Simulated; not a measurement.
# CH2 on Zr(0001), fcc start, 2x2 cell: work function, bands and core levels

Wanted: core-level shifts and unfolded surface bands for CH2 on Zr(0001), fcc start, 2x2 cell.

Calculated with an electronic-structure code; DFT, PBE, plane-wave PAW, default files, scalar-relativistic.

**1. Set-up**

The cell holds 4 atoms: 4 Zr. Cell: a = 3.230 Å, b = 3.230 Å, c = 22.755 Å, α = 90.0°, β = 90.0°, γ = 60.0°. It derives from Zr. Vacuum lies along c.

**2. The clean face**

The clean face is the reference for what the added atoms change.

input.yaml reads:

```yaml
crystal:
  lattice:
    - [3.23, 0.0, 0.0]
    - [1.615, 2.7972620542, 0.0]
    - [0.0, 0.0, 22.755]
  atoms:
    - { symbol: Zr, position: [0.0, 0.0, 0.670402109] }
    - { symbol: Zr, position: [0.666666667, 0.666666667, 0.556800703] }
    - { symbol: Zr, position: [0.0, 0.0, 0.443199297] }
    - { symbol: Zr, position: [0.666666667, 0.666666667, 0.329597891] }
kpoints:
  mp_grid: { grid: [18, 18, 1] }
scf:
  occupations: { method: fermi_dirac, width: 0.05 }
  n_extra_bands: 12
hamiltonian:
  xc: pbe
  pseudopotentials: { kind: paw }
output:
  forces: true
  write_potential: true
  volumetric_format: []
  dos:
    projected: true
    de: 0.05
    e_range: [-30, 12]
    method: { smearing: { sigma: 0.1, scheme: gaussian } }
efield:
  axis: 3
  dipole_correction: true
relax:
  f_tol: 0.03
  max_steps: 50
  constraints: [{ sites: [2, 3] }]
```

The run is started by

```
$ dft run input.yaml --threads 8 --pin off --max-ram 20480MiB --backend cpu --events-out ev --progress --plain --runs-dir out
```

Numbers of over 12 decimals in the logs are rounded to 6 here.

What it wrote:

```text
scf.n_extra_bands = 12 over 24 filled bands (N_el = 48.0): the run solves 36 bands
Engine: dft, x86_64-unknown-linux-gnu
Pseudopotentials: kind: paw
Pseudopotential: Zr, paw, valence charge 12, recommended cutoff 420 eV (normal), Zr.paw
Functional definition: PBE
  parameter kappa = 0.804
  parameter beta = 0.066725
  exchange = pbe_x(kappa = kappa, mu = beta*pi^2/3)
  correlation = pbe_c(beta = beta)
Crystal: 4 atoms, lattice volume = 205.595 Å³
Basis set: ecut = 420 eV, 4109 PW (Γ), exchange–correlation on 48×48×320 points (8 copies of the dense FFT grid, shifted against one another)
Bands: 36, of which v1, the nominal top of the filled ones, is band 24 counted from 1 (23 counted from 0)
Symmetry: 6 space group operations
k-points: 37 of 324 (time reversal used)
Non-local potential: Zr, projectors of the file, l = 0: 3, l = 1: 2, l = 2: 2, l = 3: 2
PAW form: soft (Blöchl's): semilocal exchange-correlation on the pseudo side does not see the compensation charge
PAW one-centre angular grid: Zr, 590 points (default); XC on 64 Gauss nodes
Initial density: superposition of atomic densities (neutral atoms: chi_scale 0, normalization atom), corrected by the library's trained network
Initial wavefunctions: pseudopotential atomic-orbital guess
Functional: x = pbe(κ = 0.804, μ = 0.219515), c = pbe(β = 0.066725)
SCF iter   1: F=—  HF=-16733.460048 eV  |F-HF|=—  |Δ(HF+E_count)|=         —  Δρ=5.03e-3  dr2=5.61e-1  ethr=1.77e-3  p=0.000 e·Å  D=1.01e-13 V/Å  ΔV_dip=-0.00 eV  dr2_dipole=1.52e-5  V_vac-E_F(+/−)=4.14/4.14 eV  ⟨swp⟩=5.5  Hψ=5623  notcnv=0  defer=12
efield: sawtooth ramp at fractional position 0.9500 (placed from the atoms, in the widest stretch of the axis that holds none; the zero of the levels goes with the place), width 0.1000; the density the first Hamiltonian is built on has a dipole p = 0.000 e·Å; the dipole correction subtracts the counter field D = 1.01e-13 V/Å, which shifts the + side's vacuum level by -0.00 eV against the − side's; the planar-averaged density in the ramp window peaks in size at 7.5e-5 e/Å³
preconditioner: auto → LDOS  [metal: Δε(μ)=0.020 eV  Ē_g=3.546 eV  σ=0.050 eV  W_gap=0.10  n_scr=14 (ndim 8)  ℏωp=10.4 eV  f_vac=0.462  D(μ)=7.38/eV (n_scr^D=72)  β→1.0]
SCF iter   2: F=—  HF=-16733.448032 eV  |F-HF|=—  |Δ(HF+E_count)|=   1.20e-2  Δρ=1.31e-3  dr2=9.06e-3  ethr=1.17e-3  p=0.000 e·Å  D=1.84e-5 V/Å  ΔV_dip=-0.00 eV  dr2_dipole=1.40e-5  V_vac-E_F(+/−)=4.16/4.16 eV  ⟨swp⟩=1.4  Hψ=1648  notcnv=0  defer=34
SCF iter   3: F=—  HF=-16733.448413 eV  |F-HF|=—  |Δ(HF+E_count)|=   3.81e-4  Δρ=4.71e-4  dr2=3.19e-3  ethr=1.89e-5  p=0.000 e·Å  D=2.73e-6 V/Å  ΔV_dip=-0.00 eV  dr2_dipole=2.42e-7  V_vac-E_F(+/−)=4.17/4.17 eV  ⟨swp⟩=2.4  Hψ=1897  notcnv=0  defer=76
SCF iter   4: F=—  HF=-16733.448494 eV  |F-HF|=—  |Δ(HF+E_count)|=   8.05e-5  Δρ=1.88e-4  dr2=2.17e-4  ethr=6.64e-6  p=-0.000 e·Å  D=-2.79e-6 V/Å  ΔV_dip=0.00 eV  dr2_dipole=1.58e-8  V_vac-E_F(+/−)=4.17/4.17 eV  ⟨swp⟩=1.0  Hψ=1254  notcnv=0  defer=76
iter 5 did not close the SCF: its close was put off for the readings that it lacked (scf_convergence_deferred on its scf_iter line)
SCF iter   5: F=-16733.448502 eV  HF=-16733.448500 eV  |F-HF|=1.80e-6  |Δ(HF+E_count)|=   6.88e-6  Δρ=6.21e-5  dr2=1.17e-5  ethr=4.51e-7  p=-0.000 e·Å  D=-1.95e-6 V/Å  ΔV_dip=0.00 eV  dr2_dipole=9.55e-9  V_vac-E_F(+/−)=4.17/4.17 eV  ⟨swp⟩=2.1  Hψ=1652  notcnv=0  defer=76
SCF iter   6: F=-16733.448506 eV  HF=-16733.448506 eV  |F-HF|=3.81e-7  |Δ(HF+E_count)|=   5.38e-6  Δρ=2.07e-5  dr2=1.88e-6  ethr=2.45e-8  p=-0.000 e·Å  D=-9.62e-7 V/Å  ΔV_dip=0.00 eV  dr2_dipole=1.62e-9  V_vac-E_F(+/−)=4.17/4.17 eV  ⟨swp⟩=12.5  Hψ=10887  notcnv=0
WARN: efield: at this solve's end the planar-averaged density reaches 1.23e-5 e/Å³ inside the ramp window [0.9061, 0.0939] (bound 1e-5 e/Å³); the window's nearer edge stands 5.36 Å from this solve's nearest atom along the axis. Its work functions, free energy, forces, stress, dipole, levels and responses can be off, and this figure does not tell by how much. A short vacuum, a low `basis.ecutwfc` or `basis.ecutrho_ratio` and negative occupations (`scf.occupations.method`) can put density there. See the manual's quickstart, § The vacuum guard
SCF 1 converged in 6 iterations: F = -16733.448506 eV  dr2 = 1.88e-6
  greatest PAW one-centre occupation: 0.996 electrons in one spin orbital (limit 2), on the Zr atom at site 3 (counted from 0), in its partial waves of l = 0
relax step   1: F+E_penalty+E_count = -16733.44850620 eV  Δ(F+E_penalty+E_count) = +0.000e0 eV  max|allowed force component| = 6.210e-1 eV/Å  Δτ_max = 0.0000 Å  (6 SCF iters, dr2 threshold 2.25e-5 eV, accepted)
Initial density: handed on by an earlier stage of this run
Initial wavefunctions: those handed on with the density
SCF iter   1: F=—  HF=-16733.588643 eV  |F-HF|=—  |Δ(HF+E_count)|=         —  Δρ=8.11e-3  dr2=1.67e0  ethr=3.10e-3  p=-0.000 e·Å  D=-1.33e-6 V/Å  ΔV_dip=0.00 eV  dr2_dipole=1.89e-1  V_vac-E_F(+/−)=4.16/4.16 eV  ⟨swp⟩=3.8  Hψ=3386  notcnv=0  defer=66
efield: sawtooth ramp at fractional position 0.9500 (handed on by an earlier solve), width 0.1000; the density the first Hamiltonian is built on has a dipole p = -0.000 e·Å; the dipole correction subtracts the counter field D = -1.33e-6 V/Å, which shifts the + side's vacuum level by +0.00 eV against the − side's; the planar-averaged density in the ramp window peaks in size at 1.3e-5 e/Å³
preconditioner: auto → LDOS  [metal: Δε(μ)=0.012 eV  Ē_g=3.621 eV  σ=0.050 eV  W_gap=0.06  n_scr=14 (ndim 8)  ℏωp=10.4 eV  f_vac=0.468  D(μ)=6.92/eV (n_scr^D=58)  β→1.0]
SCF iter   2: F=—  HF=-16733.496095 eV  |F-HF|=—  |Δ(HF+E_count)|=   9.25e-2  Δρ=4.90e-3  dr2=2.39e-1  ethr=3.10e-3  p=0.011 e·Å  D=1.01e-2 V/Å  ΔV_dip=-0.23 eV  dr2_dipole=4.12e-2  V_vac-E_F(+/−)=3.95/4.18 eV  ⟨swp⟩=2.1  Hψ=2208  notcnv=0  defer=74
SCF iter   3: F=—  HF=-16733.477908 eV  |F-HF|=—  |Δ(HF+E_count)|=   1.82e-2  Δρ=1.97e-3  dr2=5.40e-2  ethr=4.98e-4  p=0.005 e·Å  D=4.81e-3 V/Å  ΔV_dip=-0.11 eV  dr2_dipole=9.21e-3  V_vac-E_F(+/−)=4.08/4.19 eV  ⟨swp⟩=2.6  Hψ=2081  notcnv=0  defer=74
SCF iter   4: F=—  HF=-16733.472888 eV  |F-HF|=—  |Δ(HF+E_count)|=   5.02e-3  Δρ=4.36e-4  dr2=5.42e-3  ethr=1.13e-4  p=0.005 e·Å  D=4.41e-3 V/Å  ΔV_dip=-0.10 eV  dr2_dipole=2.12e-3  V_vac-E_F(+/−)=4.09/4.19 eV  ⟨swp⟩=2.3  Hψ=1855  notcnv=0  defer=74
[...]
SCF iter   3: F=—  HF=-16733.493829 eV  |F-HF|=—  |Δ(HF+E_count)|=   3.51e-3  Δρ=7.23e-4  dr2=4.08e-3  ethr=1.16e-4  p=0.001 e·Å  D=1.27e-3 V/Å  ΔV_dip=-0.03 eV  dr2_dipole=1.04e-4  V_vac-E_F(+/−)=4.16/4.19 eV  ⟨swp⟩=2.0  Hψ=1980  notcnv=0  defer=73
SCF iter   4: F=—  HF=-16733.493109 eV  |F-HF|=—  |Δ(HF+E_count)|=   7.20e-4  Δρ=2.02e-4  dr2=1.56e-4  ethr=8.51e-6  p=0.001 e·Å  D=8.64e-4 V/Å  ΔV_dip=-0.02 eV  dr2_dipole=3.19e-5  V_vac-E_F(+/−)=4.17/4.19 eV  ⟨swp⟩=2.1  Hψ=1970  notcnv=0  defer=75
SCF iter   5: F=-16733.493143 eV  HF=-16733.493151 eV  |F-HF|=8.34e-6  |Δ(HF+E_count)|=   4.28e-5  Δρ=6.62e-5  dr2=1.64e-5  ethr=3.68e-8  p=0.001 e·Å  D=6.28e-4 V/Å  ΔV_dip=-0.01 eV  dr2_dipole=1.21e-6  V_vac-E_F(+/−)=4.17/4.18 eV  ⟨swp⟩=14.5  Hψ=11627  notcnv=0
WARN: efield: at this solve's end the planar-averaged density reaches 1.04e-5 e/Å³ inside the ramp window [0.9048, 0.0927] (bound 1e-5 e/Å³); the window's nearer edge stands 5.39 Å from this solve's nearest atom along the axis. Its work functions, free energy, forces, stress, dipole, levels and responses can be off, and this figure does not tell by how much. A short vacuum, a low `basis.ecutwfc` or `basis.ecutrho_ratio` and negative occupations (`scf.occupations.method`) can put density there. See the manual's quickstart, § The vacuum guard
SCF 3 converged in 5 iterations: F = -16733.493143 eV  dr2 = 1.64e-5
relax step   3: F+E_penalty+E_count = -16733.49314299 eV  Δ(F+E_penalty+E_count) = -2.055e-2 eV  max|allowed force component| = 6.888e-2 eV/Å  Δτ_max = 0.0614 Å  (5 SCF iters, dr2 threshold 1.77e-5 eV, accepted)
SCF iter   1: F=—  HF=-16733.494416 eV  |F-HF|=—  |Δ(HF+E_count)|=         —  Δρ=6.57e-4  dr2=1.44e-2  ethr=2.00e-4  p=0.001 e·Å  D=6.28e-4 V/Å  ΔV_dip=-0.01 eV  dr2_dipole=3.05e-3  V_vac-E_F(+/−)=4.17/4.18 eV  ⟨swp⟩=2.2  Hψ=2245  notcnv=0  defer=72
efield: sawtooth ramp at fractional position 0.9488 (handed on by an earlier solve), width 0.1000; the density the first Hamiltonian is built on has a dipole p = 0.001 e·Å; the dipole correction subtracts the counter field D = 6.28e-4 V/Å, which shifts the + side's vacuum level by -0.01 eV against the − side's; the planar-averaged density in the ramp window peaks in size at 1.0e-5 e/Å³
preconditioner: auto → LDOS  [metal: Δε(μ)=0.013 eV  Ē_g=3.573 eV  σ=0.050 eV  W_gap=0.07  n_scr=14 (ndim 8)  ℏωp=10.4 eV  f_vac=0.465  D(μ)=7.40/eV (n_scr^D=72)  β→1.0]
SCF iter   2: F=—  HF=-16733.493863 eV  |F-HF|=—  |Δ(HF+E_count)|=   5.53e-4  Δρ=3.31e-4  dr2=9.55e-4  ethr=3.00e-5  p=0.001 e·Å  D=1.10e-3 V/Å  ΔV_dip=-0.02 eV  dr2_dipole=1.01e-6  V_vac-E_F(+/−)=4.16/4.18 eV  ⟨swp⟩=1.0  Hψ=1628  notcnv=0  defer=72
SCF iter   3: F=—  HF=-16733.493823 eV  |F-HF|=—  |Δ(HF+E_count)|=   4.01e-5  Δρ=1.34e-4  dr2=1.77e-4  ethr=1.99e-6  p=0.001 e·Å  D=8.84e-4 V/Å  ΔV_dip=-0.02 eV  dr2_dipole=2.48e-6  V_vac-E_F(+/−)=4.16/4.18 eV  ⟨swp⟩=2.1  Hψ=1838  notcnv=0  defer=72
SCF iter   4: F=—  HF=-16733.493791 eV  |F-HF|=—  |Δ(HF+E_count)|=   3.15e-5  Δρ=2.85e-5  dr2=8.63e-6  ethr=3.69e-7  p=0.001 e·Å  D=9.43e-4 V/Å  ΔV_dip=-0.02 eV  dr2_dipole=9.18e-7  V_vac-E_F(+/−)=4.16/4.18 eV  ⟨swp⟩=2.2  Hψ=1732  notcnv=0  defer=72
SCF iter   5: F=—  HF=-16733.493673 eV  |F-HF|=—  |Δ(HF+E_count)|=   1.19e-4  Δρ=8.76e-6  dr2=3.06e-7  ethr=1.80e-8  p=0.001 e·Å  D=9.68e-4 V/Å  ΔV_dip=-0.02 eV  dr2_dipole=4.11e-10  V_vac-E_F(+/−)=4.16/4.18 eV  ⟨swp⟩=1.7  Hψ=1507  notcnv=0  defer=72
SCF iter   6: F=-16733.493673 eV  HF=-16733.493673 eV  |F-HF|=4.21e-9  |Δ(HF+E_count)|=   9.10e-8  Δρ=2.43e-6  dr2=2.10e-8  ethr=2.08e-10  p=0.001 e·Å  D=9.75e-4 V/Å  ΔV_dip=-0.02 eV  dr2_dipole=1.43e-9  V_vac-E_F(+/−)=4.16/4.18 eV  ⟨swp⟩=12.7  Hψ=9101  notcnv=0
WARN: efield: at this solve's end the planar-averaged density reaches 1.02e-5 e/Å³ inside the ramp window [0.9048, 0.0927] (bound 1e-5 e/Å³); the window's nearer edge stands 5.39 Å from this solve's nearest atom along the axis. Its work functions, free energy, forces, stress, dipole, levels and responses can be off, and this figure does not tell by how much. A short vacuum, a low `basis.ecutwfc` or `basis.ecutrho_ratio` and negative occupations (`scf.occupations.method`) can put density there. See the manual's quickstart, § The vacuum guard
SCF 4 converged in 6 iterations: F = -16733.493673 eV  dr2 = 2.10e-8
relax step   4: F+E_penalty+E_count = -16733.49367284 eV  Δ(F+E_penalty+E_count) = -5.298e-4 eV  max|allowed force component| = 2.473e-2 eV/Å  Δτ_max = 0.0110 Å  (6 SCF iters, accepted)
NSCF: frozen V_eff on 37 k-points
the band table was solved once a step of the walk had ended and its energy, with any forces and stress, was formed, with the checks that follow a solve (6172 applications of the Hamiltonian). They found nothing against the state; the energy, forces and stress were not computed again (output.eigenvalues in the input reference)
WARN: The output density's exchange-correlation potential varies sharply where the density is thin. Do not read a vacuum level from v_tot or v_xc, or from such a field of the output density. On a cell that repeats whose density bears no net charge and no dipole along the vacuum's axis use v_es (v_loc + v_h of the components); under efield.dipole_correction with no amplitude use v_es + v_field, which holds any externa [...]
SCF converged after 6 iterations
Free energy (F): -16733.493673 eV
Harris-Foulkes:  -16733.493673 eV  (|F-HF|=4.21e-9)
Internal energy: -16733.434026 eV  (E = F + TS)
E sigma→0 (E₀):  -16733.463850 eV
Entropy (-TS):   -0.059646 eV (-14.912 meV/atom)
Fermi energy:    4.185520 eV
Dipole field:    D = 0.001025 V/Å  (p = 0.001164 e·Å, saw-weighted, corrected)
Work function:   Φ+ = 4.1589 eV   Φ− = 4.1823 eV
Levels:          The Fermi level and band energies are counted from a zero that moves with the ramp; work functions are not
Vacuum region:   at the solve's end the planar-averaged density reaches 1.02e-5 e/Å³ inside the ramp window [0.9048, 0.0927] (bound 1e-5 e/Å³)
--- Per-component energies (eV) ---
  E_band       = -857.750136
  E_kinetic    = 1325.804278
  E_local      = -29614.385223  (includes V_loc(G=0)·N_el)
  E_nonlocal   = 323.541958
  E_hartree    = 14094.149518
  E_xc         = -642.804207
  E_vxc        = -758.561518  (∫ρ·V_xc dr)
  E_paw        = -11816.647275  (= ΣΔE_a)
  E_vpaw       = -322.451349  (= ΣTr[D̂ρ^β])
  E_aug_tail   = 0.000098  (compensation charges beyond the density's cutoff)
  E_efield     = 0.000001  (sawtooth field / dipole correction)
  E_vefield    = -0.001702  (∫n·V_field dr)
  E_ewald      = 9596.906826
  E_smearing   = -0.059646  (= −TS)
  E_closure    = -0.000000  (closes the sum)
  Σ components = -16733.493673   (vs F -16733.493673, Δ=0.00e0)
--- Forces (eV/Å), atoms counted from 1 ---
  atom   1  Zr    -0.00000000     0.00000000     0.00304962
  atom   2  Zr    -0.00000000    -0.00000000    -0.02473090
  atom   3  Zr     0.00000000     0.00000000    -0.50665430
  atom   4  Zr    -0.00000000     0.00000000     0.52829791
  max |Σ_I F_I| component: 3.77e-5 eV/Å
--- Band table (eV; the first three rows and the last of 37) ---
  k-point 0: bands = [... 20 lower, 3.9329, 4.2358, 4.7262, 4.8150, 4.9547, 4.9547, 5.0520, 5.0520, ... 8 higher]
  k-point 1: bands = [... 20 lower, 3.8917, 4.2370, 4.6202, 4.6880, 4.9041, 5.0092, 5.0217, 5.1219, ... 8 higher]
  k-point 2: bands = [... 20 lower, 3.7568, 4.1526, 4.3788, 4.4838, 4.6935, 4.8426, 5.1105, 5.2078, ... 8 higher]
  k-point 36: bands = [... 20 lower, 3.1487, 3.3630, 3.4368, 4.2308, 4.2468, 4.2951, 4.3473, 4.4526, ... 8 higher]
--- Relaxed structure (4 steps of the walk, 4 accepted, 0 SCFs on fresh bases) ---
  F+E_penalty+E_count = -16733.49367284 eV   max|allowed force component| = 2.473e-2 eV/Å
  atoms:
    - { symbol: Zr, position: [7.2598222171401205e-19, 0, 0.667618] }
    - { symbol: Zr, position: [0.666667, 0.666667, 0.560772] }
    - { symbol: Zr, position: [0.0, 0.0, 0.443199] }
    - { symbol: Zr, position: [0.666667, 0.666667, 0.329598] }
```

The job ended after 3.8 s (8 threads of AMD EPYC 9R45, shared host; peak memory 0.9 GiB; 23 s of CPU time).

The steps of the relaxation:

```
step  energy less that of the first step (eV)  largest force component (eV/Å)
   1                                   0.0000                          0.6210
   2                                  -0.0241                          0.5316
   3                                  -0.0446                          0.0689
   4                                  -0.0452                          0.0247
```

The run keeps the 6 symmetry operations that it works with, so distortions that break them were not tested.

The atoms that moved most (Å):

```
atom     dx     dy      dz  length
 Zr2  0.000  0.000   0.090   0.090
 Zr1  0.000  0.000  -0.063   0.063
```

This step gave:

```yaml
free_energy: -16733.4937 eV
energy_at_zero_smearing: -16733.4638 eV
smearing_term_ts: 0.05965 eV
fermi_energy: 4.186 eV
symmetry_operations: 6
zero_of_energy: Fermi level
share_of_occupied_states_in_no_projected_shell: 0.0069 of the occupied states in the window
dos_at_the_fermi_level: 7.377 states/eV/cell
work_function_upper_face: 4.159 eV
work_function_lower_face: 4.181 eV
```

Simulated valence spectra by photon energy, shown to 13 eV, since a deeper line would dwarf them at some energies; the 100 % can be that line's tail at the edge; this run's widths, added to any smearing of the DOS itself: Gaussian 0.3 eV, Lorentzian 0.1 eV plus 0.08 an eV of depth. Table of intensity by binding energy, zero at the Fermi level; values in % of the maximum within 13 eV:

```
binding energy (eV)  21.2 eV  150 eV  1486.7 eV  5414.7 eV
               -1.0     1.67    1.94       2.50       4.20
               -0.5     3.90    4.19       4.76       6.56
                0.0     53.2    53.8       53.8       55.5
                0.5     75.0    75.6       75.6       78.0
                1.0     94.6    94.8       93.8       91.4
                1.5     67.9    68.4       67.8       68.3
                2.0     68.0    69.6       71.1       84.8
                2.5     47.9    51.2       53.7       78.9
                3.0     17.8    21.1       24.5       51.6
                3.5     5.81    8.44       11.4       33.1
                4.0     2.58    4.69       7.28       24.6
                4.5     1.39    2.93       5.00       17.5
                5.0    0.846    1.93       3.58       12.2
                5.5    0.579    1.24       2.46       7.25
                6.0    0.432   0.956       2.07       5.66
                6.5    0.338   0.841       1.96       5.32
                7.0    0.273   0.779       1.93       5.27
                7.5    0.226   0.745       1.95       5.35
                8.0    0.190   0.729       1.99       5.50
                8.5    0.162   0.725       2.05       5.71
                9.0    0.140   0.731       2.13       5.96
                9.5    0.122   0.744       2.22       6.25
               10.0    0.108   0.764       2.32       6.57
               10.5   0.0956   0.791       2.45       6.94
               11.0   0.0855   0.824       2.58       7.35
               11.5        -   0.862       2.74       7.81
               12.0        -   0.908       2.91       8.32
               12.5        -   0.959       3.10       8.88
```

Maxima picked by a test of local sharpness, so broad peaks and shoulders can be missing; peaks within 0.45 eV of a curve's cut are left out. Valence peaks, by row:

```
photon energy (eV)  binding energy (eV)  height (% of the maximum within 13 eV)  main shell  its share (%)
              21.2                 1.95                                   68.41       Zr 4d          99.82
              21.2                 0.85                                     100       Zr 4d          99.85
              21.2                  0.2                                   77.58       Zr 4d          99.81
               150                 26.8                                   134.8       Zr 4p          99.22
               150                    2                                   69.83       Zr 4d          95.24
               150                 0.85                                     100       Zr 4d          97.48
               150                  0.2                                   78.62       Zr 4d          97.17
              1487                 26.8                                   458.3       Zr 4p          99.76
              1487                    2                                   71.36       Zr 4d          90.16
              1487                 0.85                                     100       Zr 4d          94.69
              1487                  0.2                                    77.9       Zr 4d          93.81
              5415                 26.8                                    1327       Zr 4p          99.85
              5415                 2.15                                   86.87       Zr 4d          55.96
              5415                  0.8                                     100       Zr 4d           75.3
              5415                  0.2                                   79.98       Zr 4d          72.99
```

[end of part 1 of 5]

[Logs are printed without paths, hosts, clocks, repeated set-up lines and the standing remarks that a program may print on its own settings, such as how far it seeks lower states.]

[Hosts, paths, dates, database ids (printed as entryN), source tags and the programs' standing remarks are cut or masked in the printed files.]

[Maps of the electrostatic potential energy from the program leave out the sawtooth potential of an applied field or a dipole correction, so their vacuum need not be flat; work functions include it.]
